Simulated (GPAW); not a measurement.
# 1T-MnBr2 monolayer: work function by functional and basis

How far do functional and basis move the work function of 1T-MnBr2 monolayer? Where a layer proves gapped, the work function hangs on where the smearing puts the Fermi level, and the band edges take its place.

Main program and level: GPAW 26.7.0; GPAW, PAW setups; layer in a repeated cell with vacuum, relaxation of atoms and in-plane cell, in the first sound run; inputs show where later runs differ.

## 1. The structure

The cell holds 3 atoms: 2 Br and 1 Mn. Its edges and angles: a = 3.534 Å, b = 3.534 Å, c = 19.027 Å, α = 90.0°, β = 90.0°, γ = 120.0°. Vacuum lies along c.

Coordinates:

```cif
data_structure
_symmetry_space_group_name_H-M 'P 1'
_symmetry_Int_Tables_number 1
_cell_length_a 3.5344
_cell_length_b 3.5344
_cell_length_c 19.0267
_cell_angle_alpha 90.000
_cell_angle_beta 90.000
_cell_angle_gamma 120.000
_cell_volume 205.83
loop_
_atom_site_label
_atom_site_type_symbol
_atom_site_fract_x
_atom_site_fract_y
_atom_site_fract_z
_atom_site_occupancy
Br1 Br 0.66667 0.33333 0.42046 1
Mn2 Mn 0.00000 0.00000 0.50000 1
Br3 Br 0.33333 0.66667 0.57954 1
```

## 2. Relaxing the atoms

Forces are removed first; all later runs use this geometry.

Contents of run.py:

```python
import json
import numpy as np
from ase import Atoms
from ase.filters import FrechetCellFilter
from ase.optimize import BFGS
from gpaw import GPAW, PW

slab = Atoms(
    ['Br', 'Mn', 'Br'],
    positions=[
        [1.76718, 1.02028, 8.00000],
        [0.00000, 0.00000, 9.51336],
        [-0.00000, 2.04056, 11.02672]],
    cell=[[3.53435, 0.0, 0.0], [-1.76718, 3.06084, 0.0], [0.0, 0.0, 19.0267]],
    pbc=[True, True, True],
    magmoms=[0.0, 4.0, 0.0])

slab.calc = GPAW(mode=PW(600), xc='PBE', kpts={'size': (9, 9, 1), 'gamma': True},
                 occupations={'name': 'fermi-dirac', 'width': 0.05}, nbands='160%',
                 convergence={'density': 1e-05}, maxiter=200,
                 symmetry={'tolerance': 1e-3}, txt='slab.txt')
result = {}
# The in-plane cell is free; stress needs a cell that repeats along all three vectors
path = []
opt = BFGS(FrechetCellFilter(slab, mask=[1, 1, 0, 0, 0, 1]), maxstep=0.2)
opt.attach(lambda: path.append((slab.get_potential_energy(), slab.positions.tolist(), slab.get_forces().tolist())))
result['relaxed'] = bool(opt.run(fmax=0.02, steps=45))
result['path'] = path
result['cell'] = slab.cell.tolist()
print('in-plane lattice', slab.cell.cellpar().round(4)[[0, 1, 5]])
energy = slab.get_potential_energy()
fermi = slab.calc.get_fermi_level()
v = slab.calc.get_electrostatic_potential().mean((0, 1)) - fermi
n = slab.calc.get_pseudo_density().mean((0, 1))
L = slab.cell[2, 2]
z = np.arange(len(v)) * L / len(v)
low, high = slab.positions[:, 2].min(), slab.positions[:, 2].max()
below, above = np.interp([low - 5.8, high + 5.8], z, v)
slopes = [np.interp(x, z, np.gradient(v, z)) for x in (low - 5.8, high + 5.8)]
eps = np.array([[slab.calc.get_eigenvalues(k, s) for k in range(len(slab.calc.get_ibz_k_points()))]
                for s in range(slab.calc.get_number_of_spins())]) - fermi
top, bottom = eps[eps < 0].max(), eps[eps > 0].min()
dipole = slab.get_dipole_moment()[2]
print(f'energy {energy:.4f} eV, Fermi level {fermi:.4f} eV, dipole {dipole:.5f} e A')
print(f'potential 5.8 A off the faces, from the Fermi level: lower {below:.4f} eV, upper {above:.4f} eV')
print(f'slope of the potential there: lower {slopes[0]:.5f}, upper {slopes[1]:.5f} eV/A')
print(f'nearest levels on the mesh: {top:.4f} and {bottom:.4f} eV')
print('magnetic moment', round(slab.get_magnetic_moment(), 3))
result.update(energy=energy, fermi=fermi, dipole=dipole, below=below, above=above, slopes=slopes, edges=[top, bottom],
              z=z.tolist(), v=v.tolist(), n=n.tolist(), positions=slab.positions.tolist(),
              forces=slab.get_forces(apply_constraint=False).tolist(), moments=slab.get_magnetic_moments().tolist())
json.dump(result, open('result.json', 'w'))
```

Started as:

```console
OMP_NUM_THREADS=1 OPENBLAS_NUM_THREADS=1 python run.py
```

The log of the run:

```text
Step          Energy          fmax
BFGS:    0      -14.710015        2.000403
BFGS:    1      -14.854159        1.665059
BFGS:    2      -15.170536        0.483329
BFGS:    3      -15.190302        0.283370
BFGS:    4      -15.197033        0.341686
BFGS:    5      -15.207080        0.366631
BFGS:    6      -15.223031        0.320592
BFGS:    7      -15.237352        0.180178
BFGS:    8      -15.242920        0.059075
BFGS:    9      -15.243498        0.010797
in-plane lattice [  3.8946   3.8946 120.    ]
energy -15.2435 eV, Fermi level -2.3882 eV, dipole 0.00015 e A
potential 5.8 A off the faces, from the Fermi level: lower 5.1908 eV, upper 5.1901 eV
slope of the potential there: lower 0.00016, upper 0.00013 eV/A
nearest levels on the mesh: -0.7947 and 0.8131 eV
magnetic moment 5.0
```

Run time: 16 min. Hardware: 1 thread of Arm Neoverse V1, shared host; peak memory 0.68 GiB.

This step gave:

```
dipole along the normal                    : 1.47e-4 e·Å
levels nearest the Fermi level on the mesh : -0.7947, 0.8131 eV from the Fermi level
site moments                               : 0.09261, 4.333, 0.09261 μB
sum of the site moments                    : 4.519 μB
```

Table of electrostatic potential energy of an electron (without an applied field's), less the Fermi level, planar mean by z:

```csv
z (Å),"electrostatic potential energy of an electron (without an applied field's), less the Fermi level, planar mean (eV)"
0.0,5.19
0.5,5.19
1.0,5.19
1.5,5.19
2.0,5.19
2.5,5.19
3.0,5.19
3.5,5.19
4.0,5.19
4.5,5.19
5.0,5.19
5.5,5.18
6.0,5.12
6.5,4.83
7.0,3.40
7.5,-2.71
8.0,-11.6
8.5,-5.23
9.0,-3.89
9.5,-8.01
10.0,-4.13
10.5,-4.84
11.0,-11.6
11.5,-3.28
12.0,3.25
12.5,4.80
13.0,5.11
13.5,5.17
14.0,5.19
14.5,5.19
15.0,5.19
15.5,5.19
16.0,5.19
16.5,5.19
17.0,5.19
17.5,5.19
18.0,5.19
18.5,5.19
```

Table of pseudo valence density, planar mean by z:

```csv
z (Å),"pseudo valence density, planar mean (e/Å³)"
4,8.0e-6
5,1.8e-4
6,0.00411
7,0.0982
8,0.302
9,0.455
10,0.502
11,0.303
12,0.105
13,0.00457
14,2.0e-4
15,8.6e-6
```

Site moment by atom:

```csv
atom,site moment (μB)
Br1,0.09
Mn2,4.33
Br3,0.09
```

The relaxation lowered the energy of the cell by 0.534 eV (energies extrapolated to zero smearing; the optimiser's log prints free energies). The largest force left on a free atom is 5.8e-4 eV/Å.

## 3. Plane waves, PBE

With the geometry fixed, the planar mean of the potential gives the vacuum level on each side.

This step: GPAW, PAW setups; slab in vacuum (GPAW 26.7.0).

Changes to run.py since step 2:

```diff
@@ -3,4 +3,2 @@
 from ase import Atoms
-from ase.filters import FrechetCellFilter
-from ase.optimize import BFGS
 from gpaw import GPAW, PW
@@ -10,22 +8,15 @@
     positions=[
-        [1.76718, 1.02028, 8.00000],
-        [0.00000, 0.00000, 9.51336],
-        [-0.00000, 2.04056, 11.02672]],
-    cell=[[3.53435, 0.0, 0.0], [-1.76718, 3.06084, 0.0], [0.0, 0.0, 19.0267]],
-    pbc=[True, True, True],
+        [1.94731, 1.12428, 8.00000],
+        [0.00000, 0.00000, 9.50815],
+        [0.00000, 2.24856, 11.01630]],
+    cell=[[3.89462, 0.0, 0.0], [-1.94731, 3.37284, 0.0], [0.0, 0.0, 19.0163]],
+    pbc=[True, True, False],
     magmoms=[0.0, 4.0, 0.0])
 
-slab.calc = GPAW(mode=PW(600), xc='PBE', kpts={'size': (9, 9, 1), 'gamma': True},
+slab.calc = GPAW(mode=PW(400), xc='PBE', kpts={'size': (9, 9, 1), 'gamma': True},
                  occupations={'name': 'fermi-dirac', 'width': 0.05}, nbands='160%',
                  convergence={'density': 1e-05}, maxiter=200,
+                 poissonsolver={'dipolelayer': 'xy'},
                  symmetry={'tolerance': 1e-3}, txt='slab.txt')
 result = {}
-# The in-plane cell is free; stress needs a cell that repeats along all three vectors
-path = []
-opt = BFGS(FrechetCellFilter(slab, mask=[1, 1, 0, 0, 0, 1]), maxstep=0.2)
-opt.attach(lambda: path.append((slab.get_potential_energy(), slab.positions.tolist(), slab.get_forces().tolist())))
-result['relaxed'] = bool(opt.run(fmax=0.02, steps=45))
-result['path'] = path
-result['cell'] = slab.cell.tolist()
-print('in-plane lattice', slab.cell.cellpar().round(4)[[0, 1, 5]])
 energy = slab.get_potential_energy()
```

The log of the run:

```text
energy -15.2234 eV, Fermi level -2.3862 eV, dipole -0.00003 e A
potential 5.8 A off the faces, from the Fermi level: lower 5.1902 eV, upper 5.1902 eV
slope of the potential there: lower 0.00001, upper -0.00001 eV/A
nearest levels on the mesh: -0.7937 and 0.8122 eV
magnetic moment 5.0
```

The job ended after 71 s (1 thread; peak memory 0.25 GiB).

This step gave:

```yaml
dipole_along_the_normal: -2.90e-5 e·Å
levels_nearest_the_fermi_level_on_the_mesh: -0.7937, 0.8122 eV from the Fermi level
upper_work_function: 5.190 eV
lower_work_function: 5.190 eV
site_moments: 0.09250, 4.332, 0.09250 μB
upper_ionisation_energy: 5.984 eV
sum_of_the_site_moments: 4.517 μB
```

Table of electrostatic potential energy of an electron (without an applied field's), less the Fermi level, planar mean by z:

```csv
z (Å),"electrostatic potential energy of an electron (without an applied field's), less the Fermi level, planar mean (eV)"
0,5.19
1,5.19
2,5.19
3,5.19
4,5.19
5,5.19
6,5.11
7,3.37
8,-11.6
9,-3.94
10,-4.09
11,-11.6
12,3.27
13,5.11
14,5.19
15,5.19
16,5.19
17,5.19
18,5.19
```

Pseudo valence density, planar mean against z:

```csv
z (Å),"pseudo valence density, planar mean (e/Å³)"
0.00,0
0.63,0
1.27,0
1.90,0
2.54,0
3.17,0
3.80,4.6e-6
4.44,3.0e-5
5.28,4.3e-4
5.92,0.00317
6.55,0.0242
7.18,0.161
7.82,0.304
8.45,0.347
9.09,0.588
9.72,1.09
10.35,0.322
10.99,0.300
11.62,0.247
12.25,0.0473
12.89,0.00622
13.52,8.3e-4
14.37,6.0e-5
15.00,7.9e-6
15.64,0
16.27,0
16.90,0
17.54,0
18.17,0
18.80,0
```

The layer is gapped, so the Fermi level lies somewhere inside the gap, set by smearing and numerics, and these work functions are no property of the material; the band edges below the vacuum level are. The potential is flat to 7.8e-6 eV/Å where it is read, so the vacuum is wide enough.

## 4. OptPBE vdW: xc = "optPBE-vdW"

The same geometry under optPBE-vdW, to see how far the functional moves the levels against the vacuum (the van der Waals functionals take revPBE setups).

Changes to run.py since step 3:

```diff
@@ -15,3 +15,3 @@
 
-slab.calc = GPAW(mode=PW(400), xc='PBE', kpts={'size': (9, 9, 1), 'gamma': True},
+slab.calc = GPAW(mode=PW(400), xc='optPBE-vdW', kpts={'size': (9, 9, 1), 'gamma': True},
                  occupations={'name': 'fermi-dirac', 'width': 0.05}, nbands='160%',
```

The log of the run:

```text
energy -48.1613 eV, Fermi level -2.6155 eV, dipole -0.00003 e A
potential 5.8 A off the faces, from the Fermi level: lower 5.4665 eV, upper 5.4665 eV
slope of the potential there: lower 0.00001, upper -0.00001 eV/A
nearest levels on the mesh: -0.7572 and 0.7785 eV
magnetic moment 5.0
```

It took 83 s on 1 thread; peak memory 0.41 GiB.

This step gave:

* levels nearest the Fermi level on the mesh: -0.7572, 0.7785 eV from the Fermi level
* upper work function: 5.467 eV
* lower work function: 5.467 eV
* site moments: 0.09759, 4.333, 0.09759 μB
* upper ionisation energy: 6.224 eV
* sum of the site moments: 4.528 μB

Electrostatic potential energy of an electron (without an applied field's), less the Fermi level, planar mean against z:

```csv
z (Å),"electrostatic potential energy of an electron (without an applied field's), less the Fermi level, planar mean (eV)"
0.0,5.47
0.5,5.47
1.0,5.47
1.5,5.47
2.0,5.47
2.5,5.47
3.0,5.47
3.5,5.47
4.0,5.47
4.5,5.47
5.0,5.46
5.5,5.45
6.0,5.38
6.5,5.06
7.0,3.57
7.5,-2.65
8.0,-11.4
8.5,-5.08
9.0,-3.87
9.5,-7.93
10.0,-4.02
10.5,-4.85
11.0,-11.5
11.5,-3.01
12.0,3.47
12.5,5.04
13.0,5.37
13.5,5.45
14.0,5.46
14.5,5.47
15.0,5.47
15.5,5.47
16.0,5.47
16.5,5.47
17.0,5.47
17.5,5.47
18.0,5.47
18.5,5.47
```

The pseudo valence density, planar mean by z:

```csv
z (Å),"pseudo valence density, planar mean (e/Å³)"
0.00,0
0.42,0
1.06,0
1.48,0
2.11,0
2.54,0
2.96,0
3.59,2.9e-6
4.01,1.1e-5
4.65,7.9e-5
5.07,2.8e-4
5.49,9.7e-4
6.13,0.00657
6.55,0.0246
7.18,0.161
7.61,0.305
8.03,0.299
8.66,0.321
9.09,0.587
9.72,1.09
10.14,0.346
10.78,0.334
11.20,0.304
11.62,0.247
12.25,0.0476
12.68,0.0127
13.31,0.00181
13.73,5.2e-4
14.16,1.5e-4
14.79,2.2e-5
15.21,6.2e-6
15.85,0
16.27,0
16.69,0
17.33,0
17.75,0
18.38,0
18.80,0
```

Force by atom:

```csv
atom,x (eV/Å),y (eV/Å),z (eV/Å),size
Br1,0.000,0.000,-0.194,0.194
Mn2,0.000,0.000,0.000,0.000
Br3,0.000,0.000,0.194,0.194
```

The highest filled level lies 0.757 eV under the Fermi level, so the ionisation energy from the upper face is 5.467 + 0.757 = 6.224 eV, against 5.984 eV in the base run.

## 5. Self-consistent run: xc = "LDA"

The same geometry under LDA, to see how far the functional moves the levels against the vacuum.

Changes to run.py since step 4:

```diff
@@ -15,3 +15,3 @@
 
-slab.calc = GPAW(mode=PW(400), xc='optPBE-vdW', kpts={'size': (9, 9, 1), 'gamma': True},
+slab.calc = GPAW(mode=PW(400), xc='LDA', kpts={'size': (9, 9, 1), 'gamma': True},
                  occupations={'name': 'fermi-dirac', 'width': 0.05}, nbands='160%',
```

The log of the run:

```text
energy -16.3988 eV, Fermi level -2.7512 eV, dipole -0.00003 e A
potential 5.8 A off the faces, from the Fermi level: lower 5.5344 eV, upper 5.5344 eV
slope of the potential there: lower 0.00001, upper -0.00001 eV/A
nearest levels on the mesh: -0.6153 and 0.6351 eV
magnetic moment 5.0
```

The job ended after 64 s (1 thread; peak memory 0.24 GiB).

Numbers from this step:

```yaml
dipole_along_the_normal: -2.94e-5 e·Å
levels_nearest_the_fermi_level_on_the_mesh: -0.6153, 0.6351 eV from the Fermi level
upper_work_function: 5.534 eV
lower_work_function: 5.534 eV
site_moments: 0.09944, 4.289, 0.09944 μB
upper_ionisation_energy: 6.150 eV
sum_of_the_site_moments: 4.488 μB
```

Electrostatic potential energy of an electron (without an applied field's), less the Fermi level, planar mean against z:

z (Å), electrostatic potential energy of an electron (without an applied field's), less the Fermi level, planar mean (eV) and a bar from the least value:
```
        0        5.5 ##############################
        1        5.5 ##############################
        2        5.5 ##############################
        3        5.5 ##############################
        4        5.5 ##############################
        5        5.5 ##############################
        6        5.5 ##############################
        7        3.7 ###########################
        8      -11.1 
        9       -3.5 ##############
       10       -3.6 ##############
       11      -11.2 
       12        3.6 ###########################
       13        5.5 ##############################
       14        5.5 ##############################
       15        5.5 ##############################
       16        5.5 ##############################
       17        5.5 ##############################
       18        5.5 ##############################
```

The highest filled level lies 0.615 eV under the Fermi level, so the ionisation energy from the upper face is 5.534 + 0.615 = 6.150 eV, against 5.984 eV in the base run.

## 6. Self-consistent run: xc = "vdW-DF2"

The same geometry under vdW-DF2, to see how far the functional moves the levels against the vacuum (the van der Waals functionals take revPBE setups).

Changes to run.py since step 5:

```diff
@@ -15,3 +15,3 @@
 
-slab.calc = GPAW(mode=PW(400), xc='LDA', kpts={'size': (9, 9, 1), 'gamma': True},
+slab.calc = GPAW(mode=PW(400), xc='vdW-DF2', kpts={'size': (9, 9, 1), 'gamma': True},
                  occupations={'name': 'fermi-dirac', 'width': 0.05}, nbands='160%',
```

The log of the run:

```text
energy -198.8450 eV, Fermi level -2.7675 eV, dipole -0.00003 e A
potential 5.8 A off the faces, from the Fermi level: lower 5.6577 eV, upper 5.6577 eV
slope of the potential there: lower -0.00000, upper 0.00000 eV/A
nearest levels on the mesh: -0.6459 and 0.6690 eV
magnetic moment 5.0
```

The job ended after 77 s (1 thread; peak memory 0.41 GiB).

Numbers from this step:

```
dipole along the normal                    : -2.90e-5 e·Å
levels nearest the Fermi level on the mesh : -0.6459, 0.6690 eV from the Fermi level
upper work function                        : 5.658 eV
lower work function                        : 5.658 eV
site moments                               : 0.1141, 4.303, 0.1141 μB
upper ionisation energy                    : 6.304 eV
sum of the site moments                    : 4.531 μB
```

The highest filled level lies 0.646 eV under the Fermi level, so the ionisation energy from the upper face is 5.658 + 0.646 = 6.304 eV, against 5.984 eV in the base run.

## 7. Self-consistent run: xc = "RPBE"

The same geometry under RPBE, to see how far the functional moves the levels against the vacuum.

Changes to run.py since step 6:

```diff
@@ -15,3 +15,3 @@
 
-slab.calc = GPAW(mode=PW(400), xc='vdW-DF2', kpts={'size': (9, 9, 1), 'gamma': True},
+slab.calc = GPAW(mode=PW(400), xc='RPBE', kpts={'size': (9, 9, 1), 'gamma': True},
                  occupations={'name': 'fermi-dirac', 'width': 0.05}, nbands='160%',
```

The log of the run:

```text
energy -14.5827 eV, Fermi level -2.2545 eV, dipole -0.00003 e A
potential 5.8 A off the faces, from the Fermi level: lower 5.0677 eV, upper 5.0677 eV
slope of the potential there: lower 0.00001, upper -0.00001 eV/A
nearest levels on the mesh: -0.8715 and 0.8890 eV
magnetic moment 5.0
```

The job ended after 72 s (1 thread; peak memory 0.25 GiB).

Numbers from this step:

```
dipole along the normal                    : -2.89e-5 e·Å
levels nearest the Fermi level on the mesh : -0.8715, 0.8890 eV from the Fermi level
upper work function                        : 5.068 eV
lower work function                        : 5.068 eV
site moments                               : 0.08710, 4.353, 0.08710 μB
upper ionisation energy                    : 5.939 eV
sum of the site moments                    : 4.527 μB
```

Table of electrostatic potential energy of an electron (without an applied field's), less the Fermi level, planar mean by z:

z (Å), electrostatic potential energy of an electron (without an applied field's), less the Fermi level, planar mean (eV) and a bar from the least value:
```
        0        5.1 ##############################
        1        5.1 ##############################
        2        5.1 ##############################
        3        5.1 ##############################
        4        5.1 ##############################
        5        5.1 ##############################
        6        5.0 ##############################
        7        3.2 ###########################
        8      -11.7 
        9       -4.1 ##############
       10       -4.3 #############
       11      -11.8 
       12        3.1 ###########################
       13        5.0 ##############################
       14        5.1 ##############################
       15        5.1 ##############################
       16        5.1 ##############################
       17        5.1 ##############################
       18        5.1 ##############################
```

The highest filled level lies 0.872 eV under the Fermi level, so the ionisation energy from the upper face is 5.068 + 0.872 = 5.939 eV, against 5.984 eV in the base run.

(Continued in part 2 of 2.)

[Logs are printed without paths, hosts, clocks, repeated set-up lines and the standing remarks that a program may print on its own settings, such as how far it seeks lower states.]

[Hosts, paths, dates, database ids (printed as entryN), source tags and the programs' standing remarks are cut or masked in the printed files.]
